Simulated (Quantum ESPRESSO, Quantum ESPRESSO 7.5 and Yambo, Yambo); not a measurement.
## Quasiparticle gap of LiBr (honeycomb monolayer) in Yambo

How does a plane-wave GW calculation on LiBr (honeycomb monolayer) run from the first input to the gap?

Method: PBE and many-body steps on it, plane waves, in Quantum ESPRESSO 7.5 and Yambo 5.3.0.

### 1. The starting structure

The cell holds 2 atoms: 1 Li and 1 Br. Cell: a = 4.238 Å, b = 4.238 Å, c = 14.000 Å, α = 90.0°, β = 90.0°, γ = 120.0°. Vacuum lies along c.

The structure was relaxed with PBE. The runs that relaxed it are not among those shown.

### 2. Ground state

This step: Quantum ESPRESSO 7.5; DFT, PBE, plane waves, norm-conserving pseudopotentials.

The ground-state density comes first.

The input, pw.in:

```
&control
  calculation = 'scf'
  prefix = 'x'
  outdir = 'o'
  pseudo_dir = 'pseudo'
/
&system
  ibrav = 0
  nat = 2
  ntyp = 2
  ecutwfc = 76.0
  nbnd = 15
  force_symmorphic = .true.
/
&electrons
  conv_thr = 1e-10
  electron_maxstep = 80
  mixing_beta = 0.5
/
ATOMIC_SPECIES
  Li 6.94 Li.upf
  Br 79.904 Br.upf
CELL_PARAMETERS angstrom
  4.2378004608 -0.0000000002 0.0000000000
  -2.1189002302 3.6700428553 0.0000000000
  0.0000000000 0.0000000000 14.0000000000
ATOMIC_POSITIONS crystal
  Li 0.3333333333 0.6666666667 0.4998186375
  Br 0.6666666667 0.3333333333 0.5001813625
K_POINTS automatic
  9 9 1 0 0 0
```

Command:

```sh
$ OMP_NUM_THREADS=1 mpirun -n 4 pw.x -nk 4 -in pw.in > pw.out
```

Log:

```text
Program PWSCF v.7.5 starts

     This program is part of the open-source Quantum ESPRESSO suite
     for quantum simulation of materials; please cite
         "P. Giannozzi et al., J. Phys.:Condens. Matter 21 395502 (2009);
         "P. Giannozzi et al., J. Phys.:Condens. Matter 29 465901 (2017);
         "P. Giannozzi et al., J. Chem. Phys. 152 154105 (2020);
     in publications or presentations arising from this work. More details at
     Message from routine setup:
     using ibrav=0 with symmetry is DISCOURAGED, use correct ibrav instead

     G-vector sticks info

     bravais-lattice index     =            0
     lattice parameter (alat)  =       8.0083  a.u.
     unit-cell volume          =    1469.3873 (a.u.)^3
     number of atoms/cell      =            2
     number of atomic types    =            2
     number of electrons       =        20.00
     number of Kohn-Sham states=           15
     kinetic-energy cutoff     =      76.0000  Ry
     charge density cutoff     =     304.0000  Ry
     scf convergence threshold =      1.0E-10
     mixing beta               =       0.5000
     number of iterations used =            8  plain     mixing
     Exchange-correlation= PBE
                           (   1   4   3   4   0   0   0)

     celldm(1)=   8.008282  celldm(2)=   0.000000  celldm(3)=   0.000000
     celldm(4)=   0.000000  celldm(5)=   0.000000  celldm(6)=   0.000000

     crystal axes: (cart. coord. in units of alat)
               a(1) = (   1.000000  -0.000000   0.000000 )
               a(2) = (  -0.500000   0.866025   0.000000 )
               a(3) = (   0.000000   0.000000   3.303601 )

     reciprocal axes: (cart. coord. in units 2 pi/alat)
               b(1) = (  1.000000  0.577350 -0.000000 )
               b(2) = (  0.000000  1.154701 -0.000000 )
               b(3) = ( -0.000000 -0.000000  0.302700 )
     Pseudo is Norm-conserving, Zval =  3.0
     Generated using ONCVPSP code by D. R. Hamann
     Using radial grid of 1944 points,  4 beta functions with:
     Pseudo is Norm-conserving + core correction, Zval = 17.0
     Generated using ONCVPSP code by D. R. Hamann
     Using radial grid of 1098 points,  6 beta functions with:
     Li                3.00     6.94000     Li( 1.00)
     Br               17.00    79.90400     Br( 1.00)

      6 Sym. Ops. (no inversion) found

   Cartesian axes

     site n.     atom                  positions (alat units)
         1        Li     tau(   1) = (  -0.0000000   0.5773503   1.6512011  )
         2        Br     tau(   2) = (   0.5000000   0.2886751   1.6523994  )

     number of k points=    12
                       cart. coord. in units 2pi/alat
        k(    1) = (   0.0000000   0.0000000   0.0000000), wk =   0.0246914
        k(    2) = (   0.0000000   0.1283001   0.0000000), wk =   0.1481481
        k(    3) = (   0.0000000   0.2566001   0.0000000), wk =   0.1481481
        k(    4) = (   0.0000000   0.3849002   0.0000000), wk =   0.1481481
        k(    5) = (   0.0000000   0.5132002   0.0000000), wk =   0.1481481
        k(    6) = (   0.1111111   0.1924501   0.0000000), wk =   0.1481481
        k(    7) = (   0.1111111   0.3207501   0.0000000), wk =   0.2962963
        k(    8) = (   0.1111111   0.4490502   0.0000000), wk =   0.2962963
        k(    9) = (   0.1111111   0.5773503   0.0000000), wk =   0.1481481
        k(   10) = (   0.2222222   0.3849002   0.0000000), wk =   0.1481481
        k(   11) = (   0.2222222   0.5132002   0.0000000), wk =   0.2962963
        k(   12) = (   0.3333333   0.5773503   0.0000000), wk =   0.0493827

     Dense  grid:   131511 G-vectors     FFT dimensions: (  45,  45, 150)

     Initial potential from superposition of free atoms

     starting charge      19.9954, renormalised to      20.0000
     Starting wfcs are   11 randomized atomic wfcs +    4 random wfcs

     per-process dynamical memory:    85.5 Mb

     Self-consistent Calculation

     iteration #  1     ecut=    76.00 Ry     beta= 0.50

     Threshold (ethr) on eigenvalues was too large:
     Diagonalizing with lowered threshold

     total energy              =    -285.36956595 Ry
     estimated scf accuracy    <       0.05020817 Ry

     iteration #  2     ecut=    76.00 Ry     beta= 0.50

     total energy              =    -285.37677089 Ry
     estimated scf accuracy    <       0.00405540 Ry

     iteration #  3     ecut=    76.00 Ry     beta= 0.50

     total energy              =    -285.37705159 Ry
     estimated scf accuracy    <       0.00071748 Ry

     iteration #  4     ecut=    76.00 Ry     beta= 0.50

     total energy              =    -285.37712196 Ry
     estimated scf accuracy    <       0.00001494 Ry

     iteration #  5     ecut=    76.00 Ry     beta= 0.50

     total energy              =    -285.37712449 Ry
     estimated scf accuracy    <       0.00000459 Ry

     iteration #  6     ecut=    76.00 Ry     beta= 0.50

     total energy              =    -285.37712515 Ry
     estimated scf accuracy    <       0.00000008 Ry

     iteration #  7     ecut=    76.00 Ry     beta= 0.50

     total energy              =    -285.37712519 Ry
     estimated scf accuracy    <       0.00000001 Ry

     iteration #  8     ecut=    76.00 Ry     beta= 0.50

     total energy              =    -285.37712519 Ry
     estimated scf accuracy    <          1.8E-09 Ry

     iteration #  9     ecut=    76.00 Ry     beta= 0.50

     End of self-consistent calculation

          k = 0.0000 0.0000 0.0000 ( 16381 PWs)   bands (ev):

   -63.2484 -63.2484 -63.1915 -63.1915 -63.1758 -48.7111 -17.3657  -5.4811
    -5.1729  -5.1729   0.2836   1.7139   2.0618   3.4979   3.9041

          k = 0.0000 0.1283 0.0000 ( 16399 PWs)   bands (ev):

   -63.2484 -63.2484 -63.1915 -63.1915 -63.1758 -48.7110 -17.3538  -5.4348
    -5.3480  -5.2289   0.4991   1.7834   2.2105   3.4744   3.9877

          k = 0.0000 0.2566 0.0000 ( 16421 PWs)   bands (ev):

   -63.2484 -63.2483 -63.1915 -63.1915 -63.1758 -48.7109 -17.3235  -5.7459
    -5.3637  -5.3124   1.0351   1.9370   2.6004   3.5221   3.9069

          k = 0.0000 0.3849 0.0000 ( 16455 PWs)   bands (ev):

     [... further k-points ...]

     highest occupied, lowest unoccupied level (ev):    -4.9869    0.2836

!    total energy              =    -285.37712519 Ry
     estimated scf accuracy    <          2.3E-11 Ry

     The total energy is the sum of the following terms:
     one-electron contribution =    -502.52382550 Ry
     hartree contribution      =     241.98814418 Ry
     xc contribution           =     -47.93968457 Ry
     ewald contribution        =      23.09824070 Ry

     convergence has been achieved in   9 iterations

     XML data file, charge density, pseudopotentials, collected wavefunctions

=------------------------------------------------------------------------------=
   JOB DONE.
=------------------------------------------------------------------------------=
```

Run time: 14 s. Hardware: 4 MPI ranks of Arm Neoverse V1, shared host; peak memory 0.54 GiB.

This step gave:

| Property | Result |
| --- | --- |
| total energy | -3882.7536 eV |
| gap | 5.270 eV |
| k of the valence top | 0.3333, 0.3333, 0 |
| k of the conduction bottom | 0, 0, 0 |
| least direct gap | 5.456 eV |

The gap is indirect, with the least direct gap 0.19 eV higher.

### 3. Bands along the symmetry lines

Levels along a band path, at the cheap level, show where the edges lie and whether the meshes to come will hold them.

The input, pw.in:

```
&control
  calculation = 'bands'
  prefix = 'x'
  outdir = 'o'
  pseudo_dir = 'pseudo'
/
&system
  ibrav = 0
  nat = 2
  ntyp = 2
  ecutwfc = 76.0
  nbnd = 16
  force_symmorphic = .true.
/
&electrons
  conv_thr = 1e-9
  electron_maxstep = 80
  diago_full_acc = .true.
  diago_thr_init = 5e-6
/
ATOMIC_SPECIES
  Li 6.94 Li.upf
  Br 79.904 Br.upf
CELL_PARAMETERS angstrom
  4.2378004608 -0.0000000002 0.0000000000
  -2.1189002302 3.6700428553 0.0000000000
  0.0000000000 0.0000000000 14.0000000000
ATOMIC_POSITIONS crystal
  Li 0.3333333333 0.6666666667 0.4998186375
  Br 0.6666666667 0.3333333333 0.5001813625
K_POINTS crystal
  25
  0.00000000 0.00000000 0.00000000 1
  0.06250000 0.00000000 0.00000000 1
  0.12500000 0.00000000 0.00000000 1
  0.18750000 0.00000000 0.00000000 1
  0.25000000 0.00000000 0.00000000 1
  0.31250000 0.00000000 0.00000000 1
  0.37500000 0.00000000 0.00000000 1
  0.43750000 0.00000000 0.00000000 1
  0.50000000 0.00000000 0.00000000 1
  0.47916667 0.04166667 0.00000000 1
  0.45833333 0.08333333 0.00000000 1
  0.43750000 0.12500000 0.00000000 1
  0.41666666 0.16666666 0.00000000 1
  0.39583333 0.20833333 0.00000000 1
  0.37500000 0.25000000 0.00000000 1
  0.35416666 0.29166666 0.00000000 1
  0.33333333 0.33333333 0.00000000 1
  0.29166666 0.29166666 0.00000000 1
  0.25000000 0.25000000 0.00000000 1
  0.20833333 0.20833333 0.00000000 1
  0.16666666 0.16666666 0.00000000 1
  0.12500000 0.12500000 0.00000000 1
  0.08333333 0.08333333 0.00000000 1
  0.04166667 0.04166667 0.00000000 1
  0.00000000 0.00000000 0.00000000 1
```

Log:

```text
[banner, memory and clock lines left out]
Program PWSCF v.7.5 starts

     Atomic positions and unit cell read from directory:
     o/x.save/

     Message from routine setup:
     using ibrav=0 with symmetry is DISCOURAGED, use correct ibrav instead

     G-vector sticks info

     bravais-lattice index     =            0
     lattice parameter (alat)  =       8.0083  a.u.
     unit-cell volume          =    1469.3873 (a.u.)^3
     number of atoms/cell      =            2
     number of atomic types    =            2
     number of electrons       =        20.00
     number of Kohn-Sham states=           16
     kinetic-energy cutoff     =      76.0000  Ry
     charge density cutoff     =     304.0000  Ry
     Exchange-correlation= PBE
                           (   1   4   3   4   0   0   0)

     celldm(1)=   8.008282  celldm(2)=   0.000000  celldm(3)=   0.000000
     celldm(4)=   0.000000  celldm(5)=   0.000000  celldm(6)=   0.000000

     crystal axes: (cart. coord. in units of alat)
               a(1) = (   1.000000  -0.000000   0.000000 )
               a(2) = (  -0.500000   0.866025   0.000000 )
               a(3) = (   0.000000   0.000000   3.303601 )

     reciprocal axes: (cart. coord. in units 2 pi/alat)
               b(1) = (  1.000000  0.577350 -0.000000 )
               b(2) = (  0.000000  1.154701 -0.000000 )
               b(3) = ( -0.000000 -0.000000  0.302700 )
     Pseudo is Norm-conserving, Zval =  3.0
     Generated using ONCVPSP code by D. R. Hamann
     Using radial grid of 1944 points,  4 beta functions with:
     Pseudo is Norm-conserving + core correction, Zval = 17.0
     Generated using ONCVPSP code by D. R. Hamann
     Using radial grid of 1098 points,  6 beta functions with:
     Li                3.00     6.94000     Li( 1.00)
     Br               17.00    79.90400     Br( 1.00)

      6 Sym. Ops. (no inversion) found

   Cartesian axes

     site n.     atom                  positions (alat units)
         1        Li     tau(   1) = (  -0.0000000   0.5773503   1.6512011  )
         2        Br     tau(   2) = (   0.5000000   0.2886751   1.6523994  )

     number of k points=    25
                       cart. coord. in units 2pi/alat
        k(    1) = (   0.0000000   0.0000000   0.0000000), wk =   0.0800000
        k(    2) = (   0.0625000   0.0360844   0.0000000), wk =   0.0800000
        k(    3) = (   0.1250000   0.0721688   0.0000000), wk =   0.0800000
[...]
[... 13 further rows ...]
        k(   24) = (   0.0416667   0.0721688   0.0000000), wk =   0.0800000
        k(   25) = (   0.0000000   0.0000000   0.0000000), wk =   0.0800000

     Dense  grid:   131511 G-vectors     FFT dimensions: (  45,  45, 150)

     The potential is recalculated from file :
     o/x.save/charge-density

     Starting wfcs are   11 randomized atomic wfcs +    5 random wfcs

     Band Structure Calculation

     End of band structure calculation

          k = 0.0000 0.0000 0.0000 ( 16381 PWs)   bands (ev):

   -63.2484 -63.2484 -63.1916 -63.1916 -63.1759 -48.7111 -17.3657  -5.4811
    -5.1729  -5.1729   0.2836   1.7139   2.0618   3.4980   3.9041   3.9043

          k = 0.0625 0.0361 0.0000 ( 16405 PWs)   bands (ev):

   -63.2484 -63.2484 -63.1916 -63.1916 -63.1759 -48.7111 -17.3619  -5.4662
[...]
k = 0.1250 0.0722 0.0000 ( 16405 PWs)   bands (ev):

[...]
k = 0.0417 0.0722 0.0000 ( 16411 PWs)   bands (ev):

[...]
k = 0.0000 0.0000 0.0000 ( 16381 PWs)   bands (ev):

   -63.2484 -63.2484 -63.1916 -63.1916 -63.1759 -48.7111 -17.3657  -5.4811
    -5.1729  -5.1729   0.2836   1.7139   2.0618   3.4979   3.9041   3.9042

     XML data file, pseudopotentials, collected wavefunctions
```

The job ended after 13 s (4 MPI ranks; peak memory 0.42 GiB; 50 s of CPU time).

This step gave:

| Item | Value |
| --- | --- |
| gap | 5.271 eV |
| k of the valence top | 0.3333, 0.3333, 0 |
| k of the conduction bottom | 0, 0, 0 |
| least direct gap | 5.456 eV |

The gap is 5.271 eV, as in the run before at this level.

The electronic bands at the labelled points (eV, zero at the top of the highest filled band):

```csv
point,band 7,band 8,band 9,band 10,band 11,band 12,band 13,band 14
Γ,-12.38,-0.49,-0.19,-0.19,5.27,6.70,7.05,8.48
halfway,-12.33,-0.87,-0.41,-0.29,6.18,6.96,7.70,8.56
M,-12.27,-1.42,-0.62,-0.06,6.94,7.21,8.80,9.17
halfway,-12.27,-1.38,-0.78,-0.03,7.09,7.83,8.92,9.16
K,-12.26,-1.33,-0.96,0.00,7.31,8.67,9.07,9.09
halfway,-12.31,-0.97,-0.52,-0.23,6.48,7.01,7.98,8.69
Γ,-12.38,-0.49,-0.19,-0.19,5.27,6.70,7.05,8.48
```

The electronic bands as a text plot (rows in eV, shown from -8.0 to 8.9 only):

```
    8.5 |++++++++++++++   +++++++++   +++++++++++++++++++++++++++
    7.8 |         ++++++++       +++++        +++   ++++++
    7.1 |++++++++++++++++++++++++++++++++++++++++++++++++++++++++
    6.4 |++++     +++++                             +++      ++++
    5.7 |    +++++                                     ++++++
    5.0 |++++                                                ++++
    4.3 |
    3.6 |
    2.9 |
    2.2 |
    1.5 |
    0.8 |
    0.1 |******      **********************************      ****
   -0.6 |********************************************************
   -1.3 |            **********************************
   -2.0 |
   -2.7 |
   -3.4 |
   -4.1 |
   -4.8 |
   -5.5 |
   -6.2 |
   -6.9 |
   -7.6 |
         Γ                   M           K                      Γ
```

### 4. Empty states on the mesh, 6×6×1 mesh, 112 bands

The sums over transitions need many empty states on a uniform mesh; this step solves for them.

The input, pw.in:

```
&control
  calculation = 'nscf'
  prefix = 'x'
  outdir = 'o'
  pseudo_dir = 'pseudo'
/
&system
  ibrav = 0
  nat = 2
  ntyp = 2
  ecutwfc = 76.0
  nbnd = 112
  force_symmorphic = .true.
/
&electrons
  conv_thr = 1e-9
  electron_maxstep = 80
  diago_full_acc = .true.
  diago_thr_init = 5e-6
/
ATOMIC_SPECIES
  Li 6.94 Li.upf
  Br 79.904 Br.upf
CELL_PARAMETERS angstrom
  4.2378004608 -0.0000000002 0.0000000000
  -2.1189002302 3.6700428553 0.0000000000
  0.0000000000 0.0000000000 14.0000000000
ATOMIC_POSITIONS crystal
  Li 0.3333333333 0.6666666667 0.4998186375
  Br 0.6666666667 0.3333333333 0.5001813625
K_POINTS automatic
  6 6 1 0 0 0
```

Log:

```text
[banner, memory and clock lines left out]
Program PWSCF v.7.5 starts

     Atomic positions and unit cell read from directory:
     o/x.save/

     Message from routine setup:
     using ibrav=0 with symmetry is DISCOURAGED, use correct ibrav instead

     G-vector sticks info

     bravais-lattice index     =            0
     lattice parameter (alat)  =       8.0083  a.u.
     unit-cell volume          =    1469.3873 (a.u.)^3
     number of atoms/cell      =            2
     number of atomic types    =            2
     number of electrons       =        20.00
     number of Kohn-Sham states=          112
     kinetic-energy cutoff     =      76.0000  Ry
     charge density cutoff     =     304.0000  Ry
     Exchange-correlation= PBE
                           (   1   4   3   4   0   0   0)

     celldm(1)=   8.008282  celldm(2)=   0.000000  celldm(3)=   0.000000
     celldm(4)=   0.000000  celldm(5)=   0.000000  celldm(6)=   0.000000

     crystal axes: (cart. coord. in units of alat)
               a(1) = (   1.000000  -0.000000   0.000000 )
               a(2) = (  -0.500000   0.866025   0.000000 )
               a(3) = (   0.000000   0.000000   3.303601 )

     reciprocal axes: (cart. coord. in units 2 pi/alat)
               b(1) = (  1.000000  0.577350 -0.000000 )
               b(2) = (  0.000000  1.154701 -0.000000 )
               b(3) = ( -0.000000 -0.000000  0.302700 )
     Pseudo is Norm-conserving, Zval =  3.0
     Generated using ONCVPSP code by D. R. Hamann
     Using radial grid of 1944 points,  4 beta functions with:
     Pseudo is Norm-conserving + core correction, Zval = 17.0
     Generated using ONCVPSP code by D. R. Hamann
     Using radial grid of 1098 points,  6 beta functions with:
     Li                3.00     6.94000     Li( 1.00)
     Br               17.00    79.90400     Br( 1.00)

      6 Sym. Ops. (no inversion) found

   Cartesian axes

     site n.     atom                  positions (alat units)
         1        Li     tau(   1) = (  -0.0000000   0.5773503   1.6512011  )
         2        Br     tau(   2) = (   0.5000000   0.2886751   1.6523994  )

     number of k points=     7
                       cart. coord. in units 2pi/alat
        k(    1) = (   0.0000000   0.0000000   0.0000000), wk =   0.0555556
        k(    2) = (   0.0000000   0.1924501   0.0000000), wk =   0.3333333
        k(    3) = (   0.0000000   0.3849002   0.0000000), wk =   0.3333333
        k(    4) = (  -0.0000000  -0.5773503   0.0000000), wk =   0.1666667
        k(    5) = (   0.1666667   0.2886751   0.0000000), wk =   0.3333333
        k(    6) = (   0.1666667   0.4811252   0.0000000), wk =   0.6666667
        k(    7) = (   0.3333333   0.5773503   0.0000000), wk =   0.1111111

     Dense  grid:   131511 G-vectors     FFT dimensions: (  45,  45, 150)

     The potential is recalculated from file :
     o/x.save/charge-density

     Starting wfcs are   11 randomized atomic wfcs +  101 random wfcs

     Band Structure Calculation

     End of band structure calculation

          k = 0.0000 0.0000 0.0000 ( 16381 PWs)   bands (ev):

   -63.2484 -63.2484 -63.1916 -63.1916 -63.1759 -48.7111 -17.3657  -5.4811
    -5.1729  -5.1729   0.2836   1.7139   2.0618   3.4979   3.9041   3.9041
     4.0221   6.3295   6.7251   8.3523   8.3523   9.5711  10.4122  10.7212
[...]
k = 0.0000 0.1925 0.0000 ( 16411 PWs)   bands (ev):

[...]
k = 0.0000 0.3849 0.0000 ( 16455 PWs)   bands (ev):

[...]
30.8232  30.8917  31.2786  31.3180  32.1306  32.2337  32.4205  32.4589
    33.4766  33.5304  33.6732  33.8198  33.9903  34.3237  34.4784  34.5005

          k =-0.0000-0.5774 0.0000 ( 16436 PWs)   bands (ev):

     [... further k-points ...]

     highest occupied, lowest unoccupied level (ev):    -4.9869    0.2836

     XML data file, pseudopotentials, collected wavefunctions
```

It took 33 s on 4 MPI ranks; peak memory 0.93 GiB.

This step gave:

```yaml
gap: 5.271 eV
k_of_the_valence_top: 0.3333, 0.3333, 0
k_of_the_conduction_bottom: 0, 0, 0
least_direct_gap: 5.456 eV
k_points_computed: 7
lowest_point_of_the_top_converged_band_above_the_valence_top: 37.32 eV
```

On this mesh the gap is 5.271 eV.

(Continued in part 2 of 2.)

[Paths, hosts, dates, memory and timing lines, banners, echoed tables and standing remarks are left out of the program output.]

[Logs are printed without paths, hosts, clocks, repeated set-up lines and the standing remarks that a program may print on its own settings, such as how far it seeks lower states.]

[Runs of the session that timed out or met a known fault of the program may be left out.]

[Hosts, paths, dates, database ids (printed as entryN), source tags and the programs' standing remarks are cut or masked in the printed files.]
